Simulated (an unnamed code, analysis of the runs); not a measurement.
# From contact to tunnelling in a linear Bi-P chain, part 2 of 4

Aim: how does the conductance of a linear Bi-P chain fall as one bond is opened?

unnamed code; DFT PBE, plane waves, PAW; relaxation of a chain's period (the session's first sound run).

So far, conductance of the lead as this run defines it (G₀): step 3 (bands of the perfect wire) 3.00.

## Step 4: The open system, stretch of the bond -0.2 Å

This step: DFT PBE, plane waves, PAW; transmission of a junction in a chain (unnamed code).

System of this step: linear Bi-P chain. The cell holds 12 atoms: 6 Bi and 6 P. Its edges and angles: a = 7.500 Å, b = 7.500 Å, c = 30.152 Å, α = 90.0°, β = 90.0°, γ = 90.0°. Vacuum lies along a and b. The structure's axis is c.

The cell is now read as a scatterer between two semi-infinite leads, named by two sites one period apart. The scattering states in its self-consistent potential are matched to the leads' states at each energy. One point across is taken, as for a wire in vacuum.

File input.yaml:

```yaml
crystal:
  lattice:
    - [7.5, 0.0, 0.0]
    - [0.0, 7.5, 0.0]
    - [0.0, 0.0, 30.1516694125]
  atoms:
    - { symbol: Bi, position: [0.5, 0.5, 0.0] }
    - { symbol: P, position: [0.5, 0.5, 0.083886094] }
    - { symbol: Bi, position: [0.5, 0.5, 0.167772189] }
    - { symbol: P, position: [0.5, 0.5, 0.251658283] }
    - { symbol: Bi, position: [0.5, 0.5, 0.335544377] }
    - { symbol: P, position: [0.5, 0.5, 0.419430472] }
    - { symbol: Bi, position: [0.5, 0.5, 0.496683434] }
    - { symbol: P, position: [0.5, 0.5, 0.580569528] }
    - { symbol: Bi, position: [0.5, 0.5, 0.664455623] }
    - { symbol: P, position: [0.5, 0.5, 0.748341717] }
    - { symbol: Bi, position: [0.5, 0.5, 0.832227811] }
    - { symbol: P, position: [0.5, 0.5, 0.916113906] }
kpoints:
  mp_grid: { grid: [1, 1, 4] }
scf:
  occupations: { method: fermi_dirac, width: 0.05 }
hamiltonian:
  xc: pbe
output:
  transmission:
    e_range: [-2, 2]
    de: 0.035
    kmesh: [1, 1]
    reduced_basis: true
    leads: [[10, 0]]
  dos: { projected: true, e_range: [-4, 3] }
  write_potential: true
  write_density: true
  volumetric_format: npy
```

Launch:

```
$ dft run input.yaml --threads 4 --pin off --max-ram 8192MiB --backend cpu --events-out ev --progress --plain --runs-dir out
```

Numbers of over 12 decimals in the logs are rounded to 6 here.

What it wrote:

```text
[...]
Crystal: 12 atoms, lattice volume = 1696.031 Å³
Basis set: ecut = 420 eV, 33213 PW (Γ)
Bands: 72, of which v1, the nominal top of the filled ones, is band 60 counted from 1 (59 counted from 0)
Symmetry: 8 space group operations
[...]
k-points: 3 of 4 (time reversal used)
[...]
SCF iter   1: F=—  HF=-78897.708267 eV  |F-HF|=—  |Δ(HF+E_count)|=         —  Δρ=1.52e-3  dr2=1.06e-1  ethr=1.77e-3  ⟨swp⟩=7.0  Hψ=923  notcnv=0
[...]
SCF iter   8: F=-78897.721770 eV  HF=-78897.721770 eV  |F-HF|=3.54e-9  |Δ(HF+E_count)|=   3.05e-8  Δρ=6.87e-7  dr2=1.56e-8  ethr=8.33e-11  ⟨swp⟩=7.7  Hψ=762  notcnv=0
SCF 1 converged in 8 iterations: F = -78897.721770 eV  dr2 = 1.56e-8
[...]
transmission: 38 of 228 steps passed
transmission: 76 of 228 steps passed
[...]
transmission: 228 of 228 steps passed
WARN: The output density's exchange-correlation potential varies sharply where the density is thin. Do not read a vacuum level from v_tot or v_xc, or from such a field of the output density. On a cell that repeats whose density bears no net charge and no dipole along the vacuum's axis use v_es (v_loc + v_h of the components); under efield.dipole_correction with no amplitude use v_es + v_field, which holds any externa [...]
SCF converged after 8 iterations
Free energy (F): -78897.721770 eV
[...]
Internal energy: -78897.649008 eV  (E = F + TS)
E sigma→0 (E₀):  -78897.685389 eV
Entropy (-TS):   -0.072761 eV (-6.063 meV/atom)
Fermi energy:    -2.195642 eV
[...]
--- Band table (eV) ---
  k-point 0: bands = [... 56 lower, -2.8429, -2.6840, -2.5452, -2.5037, -2.5037, -1.6518, -1.6518, -1.5761, ... 8 higher]
  k-point 1: bands = [... 56 lower, -2.9542, -2.9542, -2.3762, -2.3762, -1.9388, -1.8860, -1.8860, -1.3368, ... 8 higher]
  k-point 2: bands = [... 56 lower, -3.1028, -3.1028, -2.1682, -2.1682, -2.1196, -2.1196, -1.3440, -1.1849, ... 8 higher]
--- Transmission ---
  basis      : 497 plane waves across, 38 finite elements along
  points     : 1, standing for a mesh of 1 x 1
[...]
crystal 0  : P1Bi1, at the sites [10, 0], period 5.0586 Å, over 30.35 Å; its Hamiltonian steps by up to 25.8 meV: too much for a lead, lay more layers or, if its atoms are ordered, name the step of that order
[...]
filled         : 16.2 meV over the level at which it is neutral
    channels       : 3.000000e0 a spin
[...]
junction   : crystal 0 to crystal 0, 1.96 to 27.06 Å
    transmission   : 2.928057e0 a spin
    error estimate : 5.862953e-4 a spin from the reduction of the transverse basis, at the most 7.282985e-3 at -1.755000 eV
    conductance    : 4.0323e14 S/m² at 300 K (4.0322e14 on every other energy)
    error estimate : 0.0 % from the energy spacing and 0.0 % from band edges of the leads and from resonances (wavevectors taken as independent; lower de), 0.0 % from the reduction of the transverse basis, 0.1 % from the steps of its leads' Hamiltonians or their offsets (lay more layers), 0.0 % from the distance to neutral
    resistance     : 6.0052e-5 Ω µm² beyond half of each lead's own
```

It took 25 s on 4 threads of Intel Xeon 6975P-C (Granite Rapids), shared host; peak memory 1.9 GiB.

This step gave:

```yaml
energy_at_zero_smearing: -78897.6854 eV
transmission_at_the_energy_nearest_the_fermi_level_one_spin: 2.928
step_of_the_lead_s_hamiltonian: 25.8 meV
conductance_of_the_junction: 2.927 G₀
```

Table of transmission, one spin by energy, zero at the Fermi level:

energy (eV), transmission, one spin and a bar from the least value:
```
   -2.000       0.97 
   -1.895       1.56 #########
   -1.790       2.09 #################
   -1.685       2.34 #####################
   -1.615       2.46 #######################
   -1.510       2.58 #########################
   -1.405       2.64 ##########################
   -1.300       2.68 ##########################
   -1.195       2.70 ##########################
   -1.090       2.71 ###########################
   -0.985       2.73 ###########################
   -0.915       2.75 ###########################
   -0.810       2.78 ############################
   -0.740       2.79 ############################
   -0.705       2.79 ############################
   -0.600       0.97 
   -0.495       0.97 
   -0.390       0.97 
   -0.285       2.58 #########################
   -0.215       2.91 ##############################
   -0.110       2.93 ##############################
   -0.040       2.93 ##############################
   -0.005       2.93 ##############################
    0.100       2.92 ##############################
    0.205       2.91 ##############################
    0.310       2.90 ##############################
    0.415       2.89 #############################
    0.485       2.89 #############################
    0.590       2.88 #############################
    0.695       2.87 #############################
    0.800       2.86 #############################
    0.905       2.86 #############################
    1.010       2.86 #############################
    1.115       2.85 #############################
    1.185       2.85 #############################
    1.290       2.85 #############################
    1.395       2.83 #############################
    1.500       2.81 ############################
    1.605       2.78 ############################
    1.710       2.69 ##########################
    1.815       1.80 #############
    1.885       1.77 ############
```

The open channels of the lead, one spin by energy, zero at the Fermi level:

energy (eV), open channels of the lead, one spin and a bar from the least value:
```
   -2.000       1.00 
   -1.895       3.00 ##############################
   -1.790       3.00 ##############################
   -1.685       3.00 ##############################
   -1.615       3.00 ##############################
   -1.510       3.00 ##############################
   -1.405       3.00 ##############################
   -1.300       3.00 ##############################
   -1.195       3.00 ##############################
   -1.090       3.00 ##############################
   -0.985       3.00 ##############################
   -0.915       3.00 ##############################
   -0.810       3.00 ##############################
   -0.705       3.00 ##############################
   -0.600       1.00 
   -0.495       1.00 
   -0.390       1.00 
   -0.285       3.00 ##############################
   -0.215       3.00 ##############################
   -0.110       3.00 ##############################
   -0.005       3.00 ##############################
    0.100       3.00 ##############################
    0.205       3.00 ##############################
    0.310       3.00 ##############################
    0.415       3.00 ##############################
    0.485       3.00 ##############################
    0.590       3.00 ##############################
    0.695       3.00 ##############################
    0.800       3.00 ##############################
    0.905       3.00 ##############################
    1.010       3.00 ##############################
    1.115       3.00 ##############################
    1.185       3.00 ##############################
    1.290       3.00 ##############################
    1.395       3.00 ##############################
    1.500       3.00 ##############################
    1.605       3.00 ##############################
    1.710       3.00 ##############################
    1.815       2.00 ###############
    1.885       2.00 ###############
```

Projected DOS an atom over height of the atomic layer and energy from the Fermi level. Layers: Bi P Bi P Bi P Bi P Bi P Bi P (hydrogen named only where alone); broadened by a Gaussian of 0.15 eV, since few k-points sample the long cell.

Ten even steps from '0' (0.06 states/eV) to '9' (3.16 states/eV), each cell a mean:
```
123221222331
212111112211
212221113212
212221112122
221231122131
222131213131
314050313131
212020111111
021212030403
141423151514
251522152333
333622144325
465723245745
575537544757
121239742212
000002110000
000000000000
000000000000
000000000000
000000000000
000000000000
000000000000
```
Columns: height of the atomic layer (Å) from 0 to 27.6; rows upwards: energy from the Fermi level (eV) from -3.98 to 1.47.

By hand: the program gives 4.0323 × 10^14 S/m² over the cell's cross-section of 56.25 Å² = 5.625 × 10^-19 m², so one cell conducts 2.268 × 10^-4 S. Divided by G0 = 2e²/h = 7.748 × 10^-5 S this is 2.93 G0, a resistance of 4.41 kΩ.

The conductance is 2.93 G₀, with 3 channels a spin open in the lead. The lead's Hamiltonian steps by 25.8 meV, which the program calls too much for a lead.

## Step 5: Transmission between the leads, stretch of the bond 0.3 Å

The bond is now opened by 0.3 Å, the other bonds kept.

The cell differs from the one that the last finished run ended in (c 30.152 → 30.652 Å).

input.yaml, the sections that differ from step 4:

```yaml
crystal:
  lattice:
    - [7.5, 0.0, 0.0]
    - [0.0, 7.5, 0.0]
    - [0.0, 0.0, 30.6516694125]
  atoms:
    - { symbol: Bi, position: [0.5, 0.5, 0.0] }
    - { symbol: P, position: [0.5, 0.5, 0.082517717] }
    - { symbol: Bi, position: [0.5, 0.5, 0.165035434] }
    - { symbol: P, position: [0.5, 0.5, 0.247553151] }
    - { symbol: Bi, position: [0.5, 0.5, 0.330070868] }
    - { symbol: P, position: [0.5, 0.5, 0.412588585] }
    - { symbol: Bi, position: [0.5, 0.5, 0.504893698] }
    - { symbol: P, position: [0.5, 0.5, 0.587411415] }
    - { symbol: Bi, position: [0.5, 0.5, 0.669929132] }
    - { symbol: P, position: [0.5, 0.5, 0.752446849] }
    - { symbol: Bi, position: [0.5, 0.5, 0.834964566] }
    - { symbol: P, position: [0.5, 0.5, 0.917482283] }
# kpoints, scf, hamiltonian, output: as in step 4
```

What it wrote:

```text
[...]
Crystal: 12 atoms, lattice volume = 1724.156 Å³
Basis set: ecut = 420 eV, 33767 PW (Γ)
Bands: 72, of which v1, the nominal top of the filled ones, is band 60 counted from 1 (59 counted from 0)
Symmetry: 8 space group operations
[...]
k-points: 3 of 4 (time reversal used)
[...]
SCF iter   1: F=—  HF=-78897.649070 eV  |F-HF|=—  |Δ(HF+E_count)|=         —  Δρ=1.86e-3  dr2=3.26e-1  ethr=1.77e-3  ⟨swp⟩=7.3  Hψ=918  notcnv=0
[...]
SCF iter   8: F=-78897.645247 eV  HF=-78897.645247 eV  |F-HF|=1.56e-8  |Δ(HF+E_count)|=   8.17e-8  Δρ=8.97e-7  dr2=3.85e-8  ethr=8.33e-11  ⟨swp⟩=6.7  Hψ=734  notcnv=0
SCF 1 converged in 8 iterations: F = -78897.645247 eV  dr2 = 3.85e-8
[...]
transmission: 39 of 234 steps passed
transmission: 78 of 234 steps passed
[...]
transmission: 234 of 234 steps passed
[...]
SCF converged after 8 iterations
Free energy (F): -78897.645247 eV
[...]
Internal energy: -78897.554759 eV  (E = F + TS)
E sigma→0 (E₀):  -78897.600003 eV
Entropy (-TS):   -0.090488 eV (-7.541 meV/atom)
Fermi energy:    -2.262013 eV
[...]
--- Band table (eV) ---
  k-point 0: bands = [... 56 lower, -2.8626, -2.8626, -2.7104, -2.5288, -2.5288, -1.7501, -1.7501, -1.6313, ... 8 higher]
  k-point 1: bands = [... 56 lower, -2.9621, -2.9621, -2.4125, -2.4125, -2.1680, -1.9499, -1.9499, -1.4279, ... 8 higher]
  k-point 2: bands = [... 56 lower, -3.0829, -3.0829, -2.2337, -2.2337, -2.1523, -2.1523, -1.6312, -1.4105, ... 8 higher]
--- Transmission ---
  basis      : 497 plane waves across, 39 finite elements along
  points     : 1, standing for a mesh of 1 x 1
[...]
filled         : 32.8 meV over the level at which it is neutral
    channels       : 3.000000e0 a spin
[...]
junction   : crystal 0 to crystal 0, 1.96 to 27.56 Å
    transmission   : 2.793723e0 a spin
[...]
conductance    : 3.8457e14 S/m² at 300 K (3.8455e14 on every other energy)
[...]
resistance     : 1.8040e-4 Ω µm² beyond half of each lead's own
```

The job ended after 26 s (4 threads; peak memory 1.9 GiB).

This step gave:

```
energy at zero smearing                                      : -78897.6000 eV
transmission at the energy nearest the Fermi level, one spin : 2.794
step of the lead's Hamiltonian                               : 39 meV
conductance of the junction                                  : 2.792 G₀
```

Table of transmission, one spin by energy, zero at the Fermi level:

```tsv
energy (eV)	transmission, one spin
-2.000	0.923
-1.790	1.56
-1.615	1.90
-1.405	2.21
-1.195	2.33
-0.985	2.36
-0.810	2.41
-0.740	2.42
-0.600	0.935
-0.390	0.935
-0.215	2.72
-0.005	2.79
0.205	2.77
0.415	2.72
0.590	2.68
0.800	2.66
1.010	2.66
1.185	2.65
1.395	2.61
1.605	2.51
1.815	1.54
```

Projected DOS an atom over height of the atomic layer and energy from the Fermi level. Layers: Bi P Bi P Bi P Bi P Bi P Bi P (hydrogen named only where alone); broadened by a Gaussian of 0.15 eV, since few k-points sample the long cell.

Values in states/eV, 22 rows by 12 columns, each cell a mean:
```
1.17 0.84 0.59 0.93 1.22 1.07 1.00 1.08 0.95 0.61 0.75 1.08
0.78 0.73 0.59 0.63 0.87 0.79 0.83 0.74 0.65 0.52 0.75 0.71
0.56 0.97 0.78 0.50 0.87 0.81 0.95 0.70 0.48 0.59 1.11 0.53
0.72 0.71 0.86 0.50 0.83 0.82 0.98 0.71 0.62 0.70 0.91 0.59
0.99 0.36 1.15 0.56 0.65 0.87 1.21 0.52 0.79 0.85 0.52 0.71
1.08 0.48 1.12 0.60 0.81 0.82 1.35 0.54 1.04 0.72 0.88 0.65
1.23 0.48 0.99 0.63 0.80 0.69 1.67 0.34 1.59 0.43 1.43 0.46
0.61 0.44 0.51 0.60 0.41 0.69 0.81 0.29 0.75 0.40 0.68 0.44
0.39 1.37 0.34 1.60 0.27 1.96 0.50 0.81 0.46 0.90 0.44 1.10
0.63 1.28 0.76 1.34 0.59 1.99 0.82 1.08 0.57 1.45 0.48 1.44
0.83 1.21 1.11 0.81 1.02 1.75 1.18 1.38 0.58 1.87 0.69 1.51
0.98 1.85 0.90 1.07 1.58 1.71 1.36 2.07 0.71 1.49 1.30 1.33
1.49 1.70 1.25 2.20 1.99 1.56 1.38 2.73 1.67 1.70 1.37 1.98
1.74 2.26 2.00 2.52 1.55 0.99 0.88 2.13 1.94 2.38 1.73 2.20
0.81 1.00 0.75 0.82 0.43 0.32 0.25 0.59 0.57 0.83 0.70 1.02
0.19 0.24 0.14 0.22 0.14 0.24 0.15 0.23 0.13 0.19 0.15 0.29
0.14 0.19 0.09 0.16 0.13 0.27 0.17 0.22 0.10 0.14 0.11 0.25
0.09 0.12 0.06 0.11 0.08 0.16 0.11 0.14 0.07 0.10 0.07 0.14
0.07 0.16 0.13 0.22 0.11 0.14 0.10 0.19 0.13 0.21 0.10 0.11
0.11 0.21 0.17 0.30 0.17 0.25 0.18 0.28 0.19 0.28 0.14 0.17
0.09 0.18 0.15 0.29 0.19 0.31 0.22 0.30 0.19 0.24 0.12 0.14
0.04 0.08 0.07 0.15 0.11 0.18 0.13 0.17 0.10 0.12 0.05 0.06
```
Columns: height of the atomic layer (Å) from 0 to 28.1 (not evenly spaced); rows upwards: energy from the Fermi level (eV) from -3.98 to 1.47.

The conductance is 2.79 G₀, with 3 channels a spin open in the lead. The conductance is 0.95 times that of the last run that gave one. The lead's Hamiltonian steps by 39.0 meV, which the program calls too much for a lead.

## Step 6: Conductance and thermopower from T(E)

This step: Landauer integrals over the computed T(E), interpolated linearly between its energies (analysis of the runs above).

Conductance and thermopower are moments of T(E) over the thermal window; sliding the window along E stands for a gate that leaves T(E) rigid.

Numbers from this step:

- conductance at 300 K, interpolated from T(E): 2.792 G₀
- thermopower at 300 K: -0.02891 μV/K
- Lorenz number over L0: 0.9970

T(E) held rigid; rough near sharp steps of T(E). Table of conductance at 300 K by shift of the leads' level:

shift of the leads' level (eV), conductance at 300 K (G₀) and a bar from the least value:
```
     -1.6       1.93 ################
     -1.4       2.21 ####################
     -1.2       2.33 ######################
     -1.0       2.36 #######################
     -0.8       2.41 ########################
     -0.6       1.21 ####
     -0.4       0.97 
     -0.2       2.68 ############################
      0.0       2.79 ##############################
      0.2       2.77 ##############################
      0.4       2.72 #############################
      0.6       2.68 ############################
      0.8       2.66 ############################
      1.0       2.66 ############################
      1.2       2.65 ############################
      1.4       2.61 ###########################
      1.6       2.50 #########################
```

T(E) held rigid; rough near sharp steps of T(E). Thermopower at 300 K against shift of the leads' level:

```tsv
shift of the leads' level (eV)	thermopower at 300 K (μV/K)
-1.65	-7.01
-1.55	-5.75
-1.40	-3.39
-1.30	-1.84
-1.20	-0.856
-1.10	-0.501
-0.95	-0.731
-0.85	-0.587
-0.75	5.30
-0.65	44.8
-0.50	3.66
-0.40	-15.7
-0.30	-55.6
-0.15	-2.73
-0.05	-0.346
0.05	0.175
0.15	0.441
0.30	0.624
0.40	0.628
0.50	0.555
0.65	0.357
0.75	0.215
0.85	0.105
0.95	0.0506
1.10	0.107
1.20	0.248
1.30	0.481
1.40	0.841
1.55	2.10
1.65	6.38
```

The two levels move by half the bias each and T(E) is held rigid. The current from the zero-bias T(E) by bias:

```tsv
bias (V)	current from the zero-bias T(E) (μA)
0.000	0
0.100	21.6
0.200	43.2
0.300	64.7
0.400	86.0
0.500	107
0.600	126
0.700	142
0.800	156
0.900	171
1.000	185
1.100	199
1.200	214
1.300	230
1.400	248
1.500	267
1.600	287
1.700	306
1.800	326
1.900	345
2.000	365
```

By hand, Mott's formula: S = −(π²k²T/3e) d ln T/dE, and π²k²T/3e = 7.33 μV/K × eV at 300 K. The computed T is 2.79 at -0.075 eV and 2.79 at +0.065 eV, so d ln T/dE ≈ 0.00284 per eV and S ≈ -0.0208 μV/K, against -0.0289 from the integrals.

The thermopower is -0.0289 μV/K. The Lorenz ratio is 1.00, where the Wiedemann-Franz law gives 1. Moving the level by up to 0.1 eV either way gives -0.98 to 0.33 μV/K.

(Part 2 of 4 ends here.)

[Logs are printed without paths, hosts, clocks, repeated set-up lines and the standing remarks that a program may print on its own settings, such as how far it seeks lower states.]

[Hosts, paths, dates, database ids (printed as entryN), source tags and the programs' standing remarks are cut or masked in the printed files.]
